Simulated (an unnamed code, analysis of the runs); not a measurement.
# Scatterers in a linear Pt chain, part 2 of 2

Aim: how strongly do single defects scatter electrons in this chain?

unnamed code; DFT LDA, plane waves, PAW; relaxation of a chain's period (the session's first sound run).

So far, transmission at the energy nearest the Fermi level, one spin: step 5 (transmission between the leads) 2.05.

### 8. The open system

This step: DFT LDA, plane waves, PAW; transmission of a junction in a chain (unnamed code).

The transmission is computed for this geometry in the same way.

File input.yaml:

```yaml
crystal:
  lattice:
    - [7.5, 0.0, 0.0]
    - [0.0, 7.5, 0.0]
    - [0.0, 0.0, 31.3781043873]
  atoms:
    - { symbol: Pt, position: [0.5, 0.5, 1.0e-10] }
    - { symbol: Pt, position: [0.5, 0.5, 0.0733929331] }
    - { symbol: Pt, position: [0.5, 0.5, 0.1467858656] }
    - { symbol: Pt, position: [0.5, 0.5, 0.2201787981] }
    - { symbol: Pt, position: [0.5, 0.5, 0.2967275749] }
    - { symbol: Ca, position: [0.5, 0.5, 0.381439824] }
    - { symbol: Pt, position: [0.5, 0.5, 0.4633035336] }
    - { symbol: Ca, position: [0.5, 0.5, 0.5451672433] }
    - { symbol: Pt, position: [0.5, 0.5, 0.6298794923] }
    - { symbol: Pt, position: [0.5, 0.5, 0.7064282691] }
    - { symbol: Pt, position: [0.5, 0.5, 0.7798212016] }
    - { symbol: Pt, position: [0.5, 0.5, 0.8532141341] }
    - { symbol: Pt, position: [0.5, 0.5, 0.9266070671] }
kpoints:
  mp_grid: { grid: [1, 1, 4] }
scf:
  occupations: { method: fermi_dirac, width: 0.05 }
hamiltonian:
  xc: lda
output:
  transmission:
    e_range: [-2, 2]
    de: 0.035
    kmesh: [1, 1]
    reduced_basis: true
    leads: [[12, 0]]
  dos: { projected: true, e_range: [-4, 3] }
  write_potential: true
  write_density: true
  volumetric_format: npy
```

Launch:

```sh
> dft run input.yaml --threads 4 --pin off --max-ram 8192MiB --backend cpu --events-out ev --progress --plain --runs-dir out
```

Run time: 74 s. Hardware: 4 threads of Intel Xeon Platinum 8175M at 2.50GHz (Skylake/Cascade Lake), shared host; peak memory 3.1 GiB.

This step gave:

```
energy at zero smearing                                      : -138204.1735 eV
transmission at the energy nearest the Fermi level, one spin : 0.1838
step of the lead's Hamiltonian                               : 125.9 meV
conductance of the junction                                  : 0.1841 G₀
```

Table of transmission, one spin by energy, zero at the Fermi level:

| energy (eV) | transmission, one spin |
| --- | --- |
| -2.00 | 0.313 |
| -1.90 | 0.271 |
| -1.79 | 0.244 |
| -1.69 | 0.274 |
| -1.58 | 2.18 |
| -1.48 | 0.262 |
| -1.37 | 0.172 |
| -1.23 | 0.136 |
| -1.12 | 0.138 |
| -1.05 | 0.937 |
| -1.02 | 0.460 |
| -0.92 | 0.189 |
| -0.81 | 0.181 |
| -0.70 | 0.186 |
| -0.60 | 0.192 |
| -0.49 | 0.191 |
| -0.39 | 0.189 |
| -0.28 | 0.186 |
| -0.18 | 0.184 |
| -0.07 | 0.183 |
| -0.01 | 0.184 |
| 0.07 | 0.185 |
| 0.17 | 0.192 |
| 0.28 | 0.201 |
| 0.38 | 0.214 |
| 0.48 | 0.230 |
| 0.59 | 0.250 |
| 0.69 | 0.275 |
| 0.80 | 0.306 |
| 0.91 | 0.344 |
| 1.01 | 0.390 |
| 1.11 | 0.448 |
| 1.22 | 0.520 |
| 1.36 | 0.638 |
| 1.47 | 0.743 |
| 1.57 | 0.852 |
| 1.68 | 0.946 |
| 1.78 | 0.997 |
| 1.81 | 1.000 |
| 1.89 | 0.983 |
| 1.99 | 0.913 |

Open channels of the lead, one spin against energy, zero at the Fermi level:

| energy (eV) | open channels of the lead, one spin |
| --- | --- |
| -2.000 | 4 |
| -1.895 | 4 |
| -1.790 | 4 |
| -1.685 | 6 |
| -1.615 | 6 |
| -1.510 | 6 |
| -1.405 | 6 |
| -1.300 | 6 |
| -1.195 | 6 |
| -1.090 | 6 |
| -0.985 | 6 |
| -0.915 | 6 |
| -0.810 | 6 |
| -0.705 | 6 |
| -0.600 | 6 |
| -0.495 | 6 |
| -0.390 | 4 |
| -0.285 | 4 |
| -0.215 | 4 |
| -0.110 | 4 |
| -0.005 | 4 |
| 0.100 | 4 |
| 0.205 | 4 |
| 0.310 | 4 |
| 0.415 | 3 |
| 0.485 | 3 |
| 0.590 | 3 |
| 0.695 | 3 |
| 0.800 | 3 |
| 0.905 | 3 |
| 1.010 | 3 |
| 1.115 | 1 |
| 1.185 | 1 |
| 1.290 | 1 |
| 1.395 | 1 |
| 1.500 | 1 |
| 1.605 | 1 |
| 1.710 | 1 |
| 1.815 | 1 |
| 1.885 | 1 |

Projected DOS an atom over height of the atomic layer and energy from the Fermi level. Layers: Pt Pt Pt Pt Pt Ca Pt Ca Pt Pt Pt Pt Pt (hydrogen named only where alone); broadened by a Gaussian of 0.15 eV, since few k-points sample the long cell.

Ten even steps from '0' (0.0 states/eV) to '9' (9.7 states/eV), each cell a mean:
```
0000000000000
0000000000000
1000000000001
1100000000011
1111000001111
1223100013221
0112200022110
3113904093113
4233609063324
2333305033332
3424404044243
3324205024233
3353108013533
3451202021543
1110101010111
0001101011000
0000101010000
0000000000000
0101000001010
0001000001000
1011000001101
1000000000001
```
Columns: height of the atomic layer (Å) from 3.4e-9 to 29.1 (not evenly spaced); rows upwards: energy from the Fermi level (eV) from -3.98 to 1.47.

The conductance is 0.184 G₀, with 4 channels a spin open in the lead. The lead's Hamiltonian steps by 125.9 meV, which the program calls too much for a lead.

### 9. Conductance and thermopower from T(E)

This step: Landauer integrals over the computed T(E), interpolated linearly between its energies (analysis of the runs above).

Numbers from this step:

```yaml
conductance_at_300_k_interpolated_from_t_e: 0.1842 G₀
thermopower_at_300_k: -0.7217 μV/K
lorenz_number_over_l0: 1.004
```

T(E) held rigid; rough near sharp steps of T(E). The conductance at 300 K by shift of the leads' level:

shift of the leads' level (eV), conductance at 300 K (G₀) and a bar from the least value:
```
     -1.6       1.03 ##############################
     -1.4       0.20 ##
     -1.2       0.14 
     -1.0       0.39 ########
     -0.8       0.18 #
     -0.6       0.19 ##
     -0.4       0.19 ##
     -0.2       0.18 #
      0.0       0.18 #
      0.2       0.19 ##
      0.4       0.22 ###
      0.6       0.25 ####
      0.8       0.31 ######
      1.0       0.39 ########
      1.2       0.51 ############
      1.4       0.68 ##################
      1.6       0.88 #########################
```

T(E) held rigid; rough near sharp steps of T(E). The thermopower at 300 K by shift of the leads' level:

shift of the leads' level (eV), thermopower at 300 K (μV/K) and a bar from the least value:
```
    -1.65      -88.0 
    -1.55       48.4 #############################
    -1.40       40.8 ############################
    -1.30       13.3 ######################
    -1.20      -16.8 ###############
    -1.10      -79.5 ##
    -0.95       51.6 ##############################
    -0.85        6.7 ####################
    -0.75       -1.6 ###################
    -0.65       -1.6 ###################
    -0.50        0.4 ###################
    -0.40        1.0 ###################
    -0.30        0.9 ###################
    -0.15        0.3 ###################
    -0.05       -0.3 ###################
     0.05       -1.3 ###################
     0.15       -2.6 ##################
     0.30       -4.0 ##################
     0.40       -4.9 ##################
     0.50       -5.6 ##################
     0.65       -6.7 #################
     0.75       -7.4 #################
     0.85       -8.2 #################
     0.95       -8.9 #################
     1.10       -9.9 #################
     1.20      -10.5 #################
     1.30      -10.7 #################
     1.40      -10.6 #################
     1.55       -8.8 #################
     1.65       -6.3 ##################
```

The two levels move by half the bias each and T(E) is held rigid. Current from the zero-bias T(E) against bias:

| bias (V) | current from the zero-bias T(E) (μA) |
| --- | --- |
| 0.000 | 0 |
| 0.100 | 1.43 |
| 0.200 | 2.86 |
| 0.300 | 4.30 |
| 0.400 | 5.76 |
| 0.500 | 7.24 |
| 0.600 | 8.74 |
| 0.700 | 10.3 |
| 0.800 | 11.8 |
| 0.900 | 13.4 |
| 1.000 | 15.0 |
| 1.100 | 16.7 |
| 1.200 | 18.4 |
| 1.300 | 20.1 |
| 1.400 | 21.9 |
| 1.500 | 23.7 |
| 1.600 | 25.6 |
| 1.700 | 27.5 |
| 1.800 | 29.5 |
| 1.900 | 31.8 |
| 2.000 | 34.4 |

The thermopower is -0.722 μV/K. The Lorenz ratio is 1.00, where the Wiedemann-Franz law gives 1. Moving the level by up to 0.1 eV either way gives -2.0 to 0.045 μV/K.

### 10. What came out

```yaml
conductance_of_the_perfect_wire: 4.00 G₀
conductance_one_pt_replaced_by_pb: 2.05 G₀
thermopower_one_pt_replaced_by_pb: -2.43 μV/K
conductance_two_pt_replaced_by_ca_2_periods_apart: 0.184 G₀
thermopower_two_pt_replaced_by_ca_2_periods_apart: -0.722 μV/K
```

In words: The lowest conductance comes with two Pt replaced by Ca, 2 periods apart (0.184 G₀) and the highest with one Pt replaced by Pb (2.05 G₀). With one Pt replaced by Pb, 51 % of the conductance of that run's own lead (4.00 G₀) is left. With two Pt replaced by Ca, 2 periods apart, 5 % of the conductance of that run's own lead (4.00 G₀) is left, so it blocks most of the current. Transport is coherent and elastic here: the atoms are frozen, so scattering by vibrations plays no part. The free region is short: held atoms still bear up to 1.2 eV/Å after a relaxation, and in that cell it isn't centred on the defect. Spin-orbit coupling is left out, which matters for the bands of heavy atoms. In 2 runs the program finds the step of the lead's Hamiltonian too large, so longer leads may change the transmission. A junction with open d shells ran without spin, and none was tried there; atoms at the junction may want a moment. The lead's cell of one atom keeps the chain straight and evenly spaced; a zigzag or dimerised form may lie lower.

[Logs are printed without paths, hosts, clocks, repeated set-up lines and the standing remarks that a program may print on its own settings, such as how far it seeks lower states.]

[Hosts, paths, dates, database ids (printed as entryN), source tags and the programs' standing remarks are cut or masked in the printed files.]
